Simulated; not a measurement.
**From contact to tunnelling in a linear Pd-F chain**

How fast does the current decay across a gap in a linear Pd-F chain?

Main program and level: unnamed code; DFT PBE, plane waves, PAW; relaxation of a chain's period, in the first sound run; inputs show where later runs differ.

## Step 1: The structure

The cell holds 2 atoms: 1 Pd and 1 F. Cell: a = 7.500 Å, b = 7.500 Å, c = 3.802 Å, α = 90.0°, β = 90.0°, γ = 90.0°. Vacuum lies along a and b. The structure's axis is c.

Coordinates:

```cif
data_structure
_symmetry_space_group_name_H-M 'P 1'
_symmetry_Int_Tables_number 1
_cell_length_a 7.5000
_cell_length_b 7.5000
_cell_length_c 3.8024
_cell_angle_alpha 90.000
_cell_angle_beta 90.000
_cell_angle_gamma 90.000
_cell_volume 213.88
loop_
_atom_site_label
_atom_site_type_symbol
_atom_site_fract_x
_atom_site_fract_y
_atom_site_fract_z
_atom_site_occupancy
Pd1 Pd 0.50000 0.50000 0.00000 1
F2 F 0.50000 0.50000 0.50000 1
```

## Step 2: Relaxation of atoms and period

Band widths follow the bond lengths, so the chain is relaxed first. The atoms and the third cell vector are free; the box across stays fixed as vacuum. Moments are seeded so that a magnetic state can form if it lies lower. A Fermi-Dirac smearing is set since the result may be a metal. The pressure printed is a third of the stress's trace over the whole box, vacuum included; only the stress along the axis is relaxed.

input.yaml reads:

```yaml
crystal:
  lattice:
    - [7.5, 0.0, 0.0]
    - [0.0, 7.5, 0.0]
    - [0.0, 0.0, 3.8024]
  atoms:
    - { symbol: Pd, position: [0.5, 0.5, 0.0], spin: 0.6 }
    - { symbol: F, position: [0.5, 0.5, 0.5] }
magnetization:
  spin_polarized: true
kpoints:
  mp_grid: { grid: [1, 1, 22] }
scf:
  occupations: { method: fermi_dirac, width: 0.05 }
hamiltonian:
  xc: pbe
relax:
  cell: { fix: [a, b, alpha, beta, gamma] }
  max_steps: 60
```

Run with:

```sh
dft run input.yaml --threads 4 --pin off --max-ram 8192MiB --backend cpu --events-out ev --progress --plain --runs-dir out
```

Numbers of over 12 decimals in the logs are rounded to 6 here.

The log of the run:

```text
Engine: dft, aarch64-unknown-linux-gnu
Pseudopotentials: kind: paw
Pseudopotential: Pd, paw, valence charge 18, recommended cutoff 420 eV (normal), Pd.paw
Pseudopotential: F, paw, valence charge 7, recommended cutoff 420 eV (normal), F.paw
Functional definition: PBE
  parameter kappa = 0.804
  parameter beta = 0.066725
  exchange = pbe_x(kappa = kappa, mu = beta*pi^2/3)
  correlation = pbe_c(beta = beta)
Crystal: 2 atoms, lattice volume = 213.885 Å³
Basis set: ecut = 420 eV, 4189 PW (Γ), exchange–correlation on 108×108×54 points (8 copies of the dense FFT grid, shifted against one another)
Bands: 17, of which v1, the nominal top of the filled ones, is band 13 counted from 1 (12 counted from 0)
Symmetry: 16 space group operations
Space group: P4/mmm (ITA 123), of the structure as read, at distance tolerance 6.0e-5 Å
Magnetic group: BNS 123.339 (UNI 999), of the structure as read, at distance tolerance 6.0e-5 Å
k-points: 12 of 22
Non-local potential: Pd, projectors of the file, l = 0: 2, l = 1: 2, l = 2: 2, l = 3: 1
Non-local potential: F, projectors of the file, l = 0: 2, l = 1: 2, l = 2: 1
PAW form: soft (Blöchl's): semilocal exchange-correlation on the pseudo side does not see the compensation charge
PAW one-centre angular grid: Pd, 590 points (default); XC on 64 Gauss nodes
PAW one-centre angular grid: F, 110 points (default); XC on 64 Gauss nodes
Initial density: superposition of atomic densities (neutral atoms: chi_scale 0, normalization atom)
Starting moments: Σ|m| = 0.6 μB on 1 of 2 sites
Initial wavefunctions: pseudopotential atomic-orbital guess
Functional: x = pbe(κ = 0.804, μ = 0.219515), c = pbe(β = 0.066725)
SCF iter   1: F=—  HF=-7780.567448 eV  |F-HF|=—  |Δ(HF+E_count)|=         —  Δρ=3.33e-2 (↑3.11e-2 ↓3.33e-2)  dr2=9.21e0  dr2_m=8.69e-2  M=0.883 μB ∫|m|=0.889 μB  β_m=1.00  ethr=3.10e-3  ⟨swp⟩=5.0  Hψ=2006  notcnv=0
preconditioner: auto → LDOS  [metal: Δε(μ)=0.080 eV  Ē_g=7.629 eV  σ=0.050 eV  W_gap=0.34  n_scr=30 (ndim 8)  ℏωp=9.8 eV  f_vac=0.770  D(μ)=3.77/eV (n_scr^D=14)]
spin=Collinear: LDOS preconditioning applied to the charge; magnetization (m = ρ↑ − ρ↓) channel mixes plain (no charge-response kernel on spin).
SCF iter   2: F=—  HF=-7779.777733 eV  |F-HF|=—  |Δ(HF+E_count)|=   7.90e-1  Δρ=2.41e-2 (↑2.31e-2 ↓2.41e-2)  dr2=5.23e0  dr2_m=5.39e-3  M=0.970 μB ∫|m|=0.975 μB  β_m=1.00  ethr=3.10e-3  ⟨swp⟩=2.2  Hψ=832  notcnv=0
SCF iter   3: F=—  HF=-7778.694360 eV  |F-HF|=—  |Δ(HF+E_count)|=    1.08e0  Δρ=1.20e-2 (↑1.20e-2 ↓9.97e-3)  dr2=1.09e0  dr2_m=1.12e-2  M=0.912 μB ∫|m|=0.913 μB  β_m=0.30  ethr=3.10e-3  ⟨swp⟩=2.8  Hψ=735  notcnv=0
SCF iter   4: F=—  HF=-7778.422297 eV  |F-HF|=—  |Δ(HF+E_count)|=   2.72e-1  Δρ=6.13e-3 (↑6.13e-3 ↓6.09e-3)  dr2=9.41e-2  dr2_m=1.06e-2  M=0.968 μB ∫|m|=0.969 μB  β_m=0.30  ethr=3.10e-3  ⟨swp⟩=2.2  Hψ=826  notcnv=0
SCF iter   5: F=—  HF=-7778.454116 eV  |F-HF|=—  |Δ(HF+E_count)|=   3.18e-2  Δρ=3.31e-3 (↑3.31e-3 ↓2.76e-3)  dr2=2.37e-2  dr2_m=5.44e-3  M=0.976 μB ∫|m|=0.977 μB  β_m=1.00  ethr=3.76e-4  ⟨swp⟩=2.4  Hψ=749  notcnv=0
SCF iter   6: F=—  HF=-7778.476064 eV  |F-HF|=—  |Δ(HF+E_count)|=   2.19e-2  Δρ=7.28e-4 (↑6.64e-4 ↓7.28e-4)  dr2=1.19e-3  dr2_m=3.77e-4  M=0.984 μB ∫|m|=0.985 μB  β_m=0.30  ethr=9.49e-5  ⟨swp⟩=2.5  Hψ=684  notcnv=0
SCF iter   7: F=—  HF=-7778.478627 eV  |F-HF|=—  |Δ(HF+E_count)|=   2.56e-3  Δρ=5.02e-4 (↑4.52e-4 ↓5.02e-4)  dr2=2.18e-4  dr2_m=3.25e-4  M=0.984 μB ∫|m|=0.985 μB  β_m=0.30  ethr=4.75e-6  ⟨swp⟩=2.4  Hψ=810  notcnv=0
Mixer restart at iter 7: flushing history
spin-set hold released at iteration 7 (site moments contracting): the magnetisation degrees of freedom join the quasi-Newton model from the next iteration; the mixer history was flushed
SCF iter   8: F=—  HF=-7778.479596 eV  |F-HF|=—  |Δ(HF+E_count)|=   9.70e-4  Δρ=3.99e-4 (↑3.44e-4 ↓3.99e-4)  dr2=8.77e-5  dr2_m=2.23e-4  M=0.985 μB ∫|m|=0.987 μB  β_m=0.65  ethr=8.72e-7  ⟨swp⟩=2.0  Hψ=575  notcnv=0
SCF iter   9: F=—  HF=-7778.480753 eV  |F-HF|=—  |Δ(HF+E_count)|=   1.16e-3  Δρ=1.20e-4 (↑9.36e-5 ↓1.20e-4)  dr2=1.79e-5  dr2_m=1.74e-5  M=0.989 μB ∫|m|=0.991 μB  β_m=0.70  ethr=3.51e-7  ⟨swp⟩=2.0  Hψ=800  notcnv=0
SCF iter  10: F=—  HF=-7778.479473 eV  |F-HF|=—  |Δ(HF+E_count)|=   1.28e-3  Δρ=3.93e-5 (↑2.25e-5 ↓3.93e-5)  dr2=2.03e-6  dr2_m=1.27e-6  M=0.990 μB ∫|m|=0.992 μB  β_m=0.85  ethr=7.16e-8  ⟨swp⟩=2.0  Hψ=718  notcnv=0
SCF iter  11: F=—  HF=-7778.479476 eV  |F-HF|=—  |Δ(HF+E_count)|=   2.97e-6  Δρ=7.87e-6 (↑7.50e-6 ↓7.87e-6)  dr2=2.75e-7  dr2_m=2.70e-8  M=0.990 μB ∫|m|=0.992 μB  β_m=0.84  ethr=8.11e-9  ⟨swp⟩=2.2  Hψ=673  notcnv=0
SCF iter  12: F=—  HF=-7778.479476 eV  |F-HF|=—  |Δ(HF+E_count)|=   1.04e-7  Δρ=3.05e-6 (↑3.05e-6 ↓2.43e-6)  dr2=3.86e-8  dr2_m=3.31e-9  M=0.990 μB ∫|m|=0.992 μB  β_m=0.92  ethr=4.00e-10  ⟨swp⟩=4.0  Hψ=1178  notcnv=0
SCF iter  13: F=-7778.479476 eV  HF=-7778.479476 eV  |F-HF|=9.59e-10  |Δ(HF+E_count)|=   1.12e-7  Δρ=6.13e-7 (↑6.13e-7 ↓4.83e-7)  dr2=2.53e-9  dr2_m=3.07e-11  M=0.990 μB ∫|m|=0.992 μB  ethr=1.54e-10  ⟨swp⟩=3.2  Hψ=1116  notcnv=0
SCF 1 converged in 13 iterations: F = -7778.479476 eV  dr2 = 2.53e-9
  greatest PAW one-centre occupation: 1.000 electrons in one spin orbital (limit 2), on the Pd atom at site 0 (counted from 0), in its partial waves of l = 0
relax step   1: F+E_penalty+E_count = -7778.47947628 eV  Δ(F+E_penalty+E_count) = +0.000e0 eV  max|allowed force component| = 6.311e-30 eV/Å  Δτ_max = 0.0000 Å  P = +1.414 GPa  Ω = 213.885 Å³  fix = [a, b, alpha, beta, gamma]  reactions: a -0.058, b -0.058 GPa  (13 SCF iters, dr2 threshold 1.00e-7 eV, accepted)
Crystal: 2 atoms, lattice volume = 218.814 Å³
Basis set: ecut = 420 eV, 4253 PW (Γ), exchange–correlation on 108×108×54 points (8 copies of the dense FFT grid, shifted against one another)
Initial density: handed on by an earlier stage of this run
Starting moments: Σ|m| = 0.6 μB on 1 of 2 sites; this step starts from the density that it was given
Initial wavefunctions: those handed on with the density
iter 1 solved again at ethr=2.45e-5 eV; its pass at ethr=3.10e-3 eV (dr2=6.13e-3 eV) is discarded
SCF iter   1: F=—  HF=-7778.577971 eV  |F-HF|=—  |Δ(HF+E_count)|=         —  Δρ=1.16e-3 (↑1.16e-3 ↓9.39e-4)  dr2=5.80e-3  dr2_m=6.25e-4  M=0.990 μB ∫|m|=0.992 μB  β_m=0.30  ethr=2.45e-5  ⟨swp⟩=1.0  Hψ=2215  notcnv=0
preconditioner: auto → LDOS  [metal: Δε(μ)=0.076 eV  Ē_g=7.581 eV  σ=0.050 eV  W_gap=0.35  n_scr=30 (ndim 8)  ℏωp=9.7 eV  f_vac=0.765  D(μ)=2.34/eV (n_scr^D=8)]
[...]
SCF iter   2: F=—  HF=-7778.614583 eV  |F-HF|=—  |Δ(HF+E_count)|=   5.61e-4  Δρ=6.84e-4 (↑6.84e-4 ↓6.21e-4)  dr2=2.25e-3  dr2_m=3.30e-4  M=0.995 μB ∫|m|=0.996 μB  β_m=0.60  ethr=1.95e-5  ⟨swp⟩=1.9  Hψ=442  notcnv=0
SCF iter   3: F=—  HF=-7778.614256 eV  |F-HF|=—  |Δ(HF+E_count)|=   3.27e-4  Δρ=1.40e-4 (↑6.46e-5 ↓1.40e-4)  dr2=4.14e-5  dr2_m=1.00e-5  M=0.996 μB ∫|m|=0.997 μB  β_m=0.80  ethr=9.00e-6  ⟨swp⟩=2.8  Hψ=712  notcnv=0
SCF iter   4: F=—  HF=-7778.614286 eV  |F-HF|=—  |Δ(HF+E_count)|=   2.99e-5  Δρ=2.85e-5 (↑1.87e-5 ↓2.85e-5)  dr2=3.37e-6  dr2_m=1.61e-7  M=0.996 μB ∫|m|=0.997 μB  β_m=0.77  ethr=1.66e-7  ⟨swp⟩=2.2  Hψ=670  notcnv=0
SCF iter   5: F=—  HF=-7778.614285 eV  |F-HF|=—  |Δ(HF+E_count)|=   2.72e-7  Δρ=8.05e-6 (↑8.05e-6 ↓7.00e-6)  dr2=2.51e-7  dr2_m=2.88e-8  M=0.996 μB ∫|m|=0.997 μB  β_m=0.73  ethr=1.35e-8  ⟨swp⟩=2.2  Hψ=666  notcnv=0
iter 6 did not close the SCF: its close was put off for a magnetic moment that had not settled (scf_convergence_deferred on its scf_iter line)
SCF iter   6: F=-7778.614285 eV  HF=-7778.614285 eV  |F-HF|=2.07e-8  |Δ(HF+E_count)|=   1.03e-7  Δρ=2.13e-6 (↑2.13e-6 ↓1.73e-6)  dr2=1.81e-8  dr2_m=2.70e-9  M=0.996 μB ∫|m|=0.997 μB  β_m=0.84  ethr=8.00e-10  ⟨swp⟩=3.8  Hψ=1131  notcnv=0
SCF iter   7: F=-7778.614285 eV  HF=-7778.614285 eV  |F-HF|=9.87e-9  |Δ(HF+E_count)|=   2.25e-8  Δρ=8.47e-7 (↑8.47e-7 ↓6.60e-7)  dr2=4.35e-9  dr2_m=2.80e-10  M=0.996 μB ∫|m|=0.997 μB  ethr=7.24e-11  ⟨swp⟩=2.0  Hψ=1162  notcnv=0
SCF 3 converged in 7 iterations: F = -7778.614285 eV  dr2 = 4.35e-9
relax step   3: F+E_penalty+E_count = -7778.61428545 eV  Δ(F+E_penalty+E_count) = -3.743e-2 eV  max|allowed force component| = 8.835e-29 eV/Å  Δτ_max = 0.0000 Å  P = +0.105 GPa  Ω = 223.719 Å³  energy of the carried Pulay correction = -3.542e-3 eV  fix = [a, b, alpha, beta, gamma]  reactions: a -0.068, b -0.068 GPa  (7 SCF iters, dr2 threshold 2.00e-7 eV, accepted)
[...]
relax step   4: F+E_penalty+E_count = -7778.61587030 eV  Δ(F+E_penalty+E_count) = -1.585e-3 eV  max|allowed force component| = 3.155e-29 eV/Å  Δτ_max = 0.0000 Å  P = -0.040 GPa  Ω = 225.144 Å³  energy of the carried Pulay correction = -4.040e-3 eV  fix = [a, b, alpha, beta, gamma]  reactions: a -0.071, b -0.071 GPa  (5 SCF iters, dr2 threshold 2.00e-7 eV, accepted)
[...]
relax step   5: F+E_penalty+E_count = -7778.62267321 eV  Δ(F+E_penalty+E_count) = -6.803e-3 eV  max|allowed force component| = 5.680e-29 eV/Å  Δτ_max = 0.0000 Å  P = +0.011 GPa  Ω = 225.144 Å³  fix = [a, b, alpha, beta, gamma]  reactions: a -0.042, b -0.042 GPa  stress off target by 1.18e-1 GPa on what of the cell is left free  SCF on the basis re-selected at this cell (its energy is not comparable with the rows above)  (11 SCF iters)
[...]
relax step   6: F+E_penalty+E_count = -7778.62268929 eV  Δ(F+E_penalty+E_count) = -1.608e-5 eV  max|allowed force component| = 1.893e-29 eV/Å  Δτ_max = 0.0000 Å  P = -0.025 GPa  Ω = 225.535 Å³  energy of the carried Pulay correction = -1.390e-4 eV  fix = [a, b, alpha, beta, gamma]  reactions: a -0.042, b -0.042 GPa  (5 SCF iters, dr2 threshold 3.49e-8 eV, accepted)
iter 1 solved again at ethr=1.92e-7 eV; its pass at ethr=3.10e-3 eV (dr2=4.80e-5 eV) is discarded
SCF iter   1: F=—  HF=-7778.622886 eV  |F-HF|=—  |Δ(HF+E_count)|=         —  Δρ=7.07e-6 (↑7.07e-6 ↓6.42e-6)  dr2=4.44e-8  dr2_m=9.59e-10  M=0.997 μB ∫|m|=0.998 μB  β_m=0.30  ethr=1.92e-7  ⟨swp⟩=3.0  Hψ=3278  notcnv=0
preconditioner: auto → LDOS  [metal: Δε(μ)=0.072 eV  Ē_g=7.244 eV  σ=0.050 eV  W_gap=0.32  n_scr=30 (ndim 8)  ℏωp=9.6 eV  f_vac=0.770  D(μ)=2.73/eV (n_scr^D=8)]
spin=Collinear: LDOS preconditioning applied to the charge; magnetization (m = ρ↑ − ρ↓) channel mixes plain (no charge-response kernel on spin).
SCF iter   2: F=—  HF=-7778.622811 eV  |F-HF|=—  |Δ(HF+E_count)|=   7.57e-5  Δρ=4.86e-6 (↑4.86e-6 ↓4.37e-6)  dr2=1.53e-8  dr2_m=4.89e-10  M=0.997 μB ∫|m|=0.998 μB  β_m=0.53  ethr=1.78e-10  ⟨swp⟩=2.9  Hψ=697  notcnv=0
SCF iter   3: F=—  HF=-7778.622849 eV  |F-HF|=—  |Δ(HF+E_count)|=   3.79e-5  Δρ=1.09e-6 (↑1.09e-6 ↓1.03e-6)  dr2=1.50e-9  dr2_m=1.17e-10  M=0.997 μB ∫|m|=0.998 μB  β_m=0.65  ethr=6.14e-11  ⟨swp⟩=3.0  Hψ=803  notcnv=0
SCF iter   4: F=—  HF=-7778.622851 eV  |F-HF|=—  |Δ(HF+E_count)|=   2.70e-6  Δρ=2.35e-7 (↑2.03e-7 ↓2.35e-7)  dr2=1.97e-10  dr2_m=1.70e-11  M=0.997 μB ∫|m|=0.998 μB  β_m=0.74  ethr=6.00e-12  ⟨swp⟩=3.0  Hψ=755  notcnv=0
SCF iter   5: F=—  HF=-7778.622851 eV  |F-HF|=—  |Δ(HF+E_count)|=   3.03e-8  Δρ=9.27e-8 (↑6.73e-8 ↓9.27e-8)  dr2=6.07e-11  dr2_m=1.30e-12  M=0.997 μB ∫|m|=0.998 μB  β_m=0.83  ethr=1.00e-12  ⟨swp⟩=3.0  Hψ=672  notcnv=0
SCF iter   6: F=-7778.622851 eV  HF=-7778.622851 eV  |F-HF|=1.05e-9  |Δ(HF+E_count)|=   3.40e-9  Δρ=4.89e-8 (↑4.89e-8 ↓4.15e-8)  dr2=1.87e-11  dr2_m=9.28e-14  M=0.997 μB ∫|m|=0.998 μB  ethr=1.00e-12  ⟨swp⟩=7.3  Hψ=2108  notcnv=0
SCF 7 converged in 6 iterations: F = -7778.622851 eV  dr2 = 1.87e-11
relax step   7: F+E_penalty+E_count = -7778.62285128 eV  Δ(F+E_penalty+E_count) = -1.620e-4 eV  max|allowed force component| = 1.262e-29 eV/Å  Δτ_max = 0.0000 Å  P = -0.025 GPa  Ω = 225.535 Å³  fix = [a, b, alpha, beta, gamma]  reactions: a -0.042, b -0.042 GPa  stress off target by 1.01e-2 GPa on what of the cell is left free  SCF on the basis re-selected at this cell (its energy is not comparable with the rows above)  (6 SCF iters)
basis re-selected at this cell: Δ(F+E_penalty+E_count) = -1.620e-4 eV, ΔP = +0.000 GPa vs the last step (what re-selecting the basis moved, of the pressure what is left beyond the Pulay correction that the steps carried, after the strain that the cell walked since its last selection, with what the two solves' SCF thresholds leave and, on support functions, any second-order correction that the steps lacked; it is no m [...]
SCF converged after 6 iterations
Magnetization: 0.9968 μB (12.9984 up, 12.0016 down)
Absolute magnetization: 0.9980 μB (∫|ρ↑−ρ↓|, with the PAW one-centre terms)
Spin contamination: 0.0012 ħ² per cell (⟨S²⟩ above its minimum at these occupations)
Per-site moments (μB) at R_I (Å): [(0.575281, 0.826961), (0.118052, 0.826961)]
Free energy (F): -7778.622851 eV
Harris-Foulkes:  -7778.622851 eV  (|F-HF|=1.05e-9)
Internal energy: -7778.600385 eV  (E = F + TS)
E sigma→0 (E₀):  -7778.611618 eV
Entropy (-TS):   -0.022466 eV (-11.233 meV/atom)
Fermi energy:    -3.255471 eV
--- Per-component energies (eV) ---
  E_band       = -624.495972
  E_kinetic    = 717.590590
  E_local      = -7174.577755  (includes V_loc(G=0)·N_el)
  E_nonlocal   = 295.332807
  E_hartree    = 3121.383493
  E_xc         = -244.072348
  E_vxc        = -307.708270  (∫ρ·V_xc dr)
  E_paw        = -3952.699534  (= ΣΔE_a)
  E_vpaw       = -397.902511  (= ΣTr[D̂ρ^β])
  E_aug_tail   = 0.002294  (compensation charges beyond the density's cutoff)
  E_ewald      = -541.559933
  E_smearing   = -0.022466  (= −TS)
  E_closure    = 0.000000  (closes the sum)
  Σ components = -7778.622851   (vs F -7778.622851, Δ=0.00e0)
--- Forces (eV/Å), atoms counted from 1 ---
  atom   1  Pd     0.00000000     0.00000000     0.00000000
  atom   2  F      0.00000000     0.00000000     0.00000000
  max |Σ_I F_I| component: 1.77e-28 eV/Å
--- Stress (GPa, compression-positive) ---
       -0.041975       0.000000       0.000000
        0.000000      -0.041975       0.000000
        0.000000       0.000000       0.010121
  P = ⅓ Tr σ = -0.0246 GPa (-0.246 kbar)
--- Relaxed structure (5 steps of the walk, 5 accepted, 2 SCFs on fresh bases) ---
  F+E_penalty+E_count = -7778.62285128 eV   max|allowed force component| = 1.262e-29 eV/Å   (the final SCF, on the basis selected at the relaxed cell)
  cell:  # Å, volume = 225.5347 Å³
    - [7.5, 0.0, 0.0]
    - [0.0, 7.5, 0.0]
    - [0.0, 0.0, 4.009507]
  atoms:
    - { symbol: Pd, position: [0.5, 0.5, 0.0] }
    - { symbol: F, position: [0.5, 0.5, 0.5] }
```

It took 9 s on 4 threads of Arm Neoverse V2, shared host; peak memory 0.5 GiB.

The steps of the relaxation:

```tsv
step	energy less that of the first step (eV)	largest force component (eV/Å)	pressure (GPa)	volume (Å³)
1	0.0000	0.0000	1.41	213.88
2	-0.0974	0.0000	0.68	218.81
3	-0.1348	0.0000	0.11	223.72
4	-0.1364	0.0000	-0.04	225.14
5*	-0.1432	0.0000	0.01	225.14
6	-0.1432	0.0000	-0.02	225.53
7*	-0.1434	0.0000	-0.02	225.53
```

Relaxation steps marked * repeat the geometry before them on a plane-wave basis chosen anew for their cell, so energy and pressure can jump there.

Forces are held to the 16 operations that the run works with; a distortion that breaks them can't arise in this run.

```tsv
cell as run	before	after	change
c (Å)	3.802	4.010	+5.4 %
```

Final coordinates:

```xyz
2
Lattice="7.5000 0.0000 0.0000 0.0000 7.5000 0.0000 0.0000 0.0000 4.0095" Properties=species:S:1:pos:R:3
Pd    3.7500    3.7500    0.0000
F     3.7500    3.7500    2.0048
```

This step gave:

- energy at zero smearing: -7778.6116 eV
- total moment: 0.9968 μB
- absolute moment: 0.9980 μB
- cell length along the wire: 4.010 Å

Site moment by atom:

```tsv
atom	site moment (μB)
Pd1	0.575
F2	0.118
```

The cell's length comes to 4.010 Å with an absolute moment of 1.00 μB a cell.

[end of part 1 of 5]

[Logs are printed without paths, hosts, clocks, repeated set-up lines and the standing remarks that a program may print on its own settings, such as how far it seeks lower states.]

[Hosts, paths, dates, database ids (printed as entryN), source tags and the programs' standing remarks are cut or masked in the printed files.]
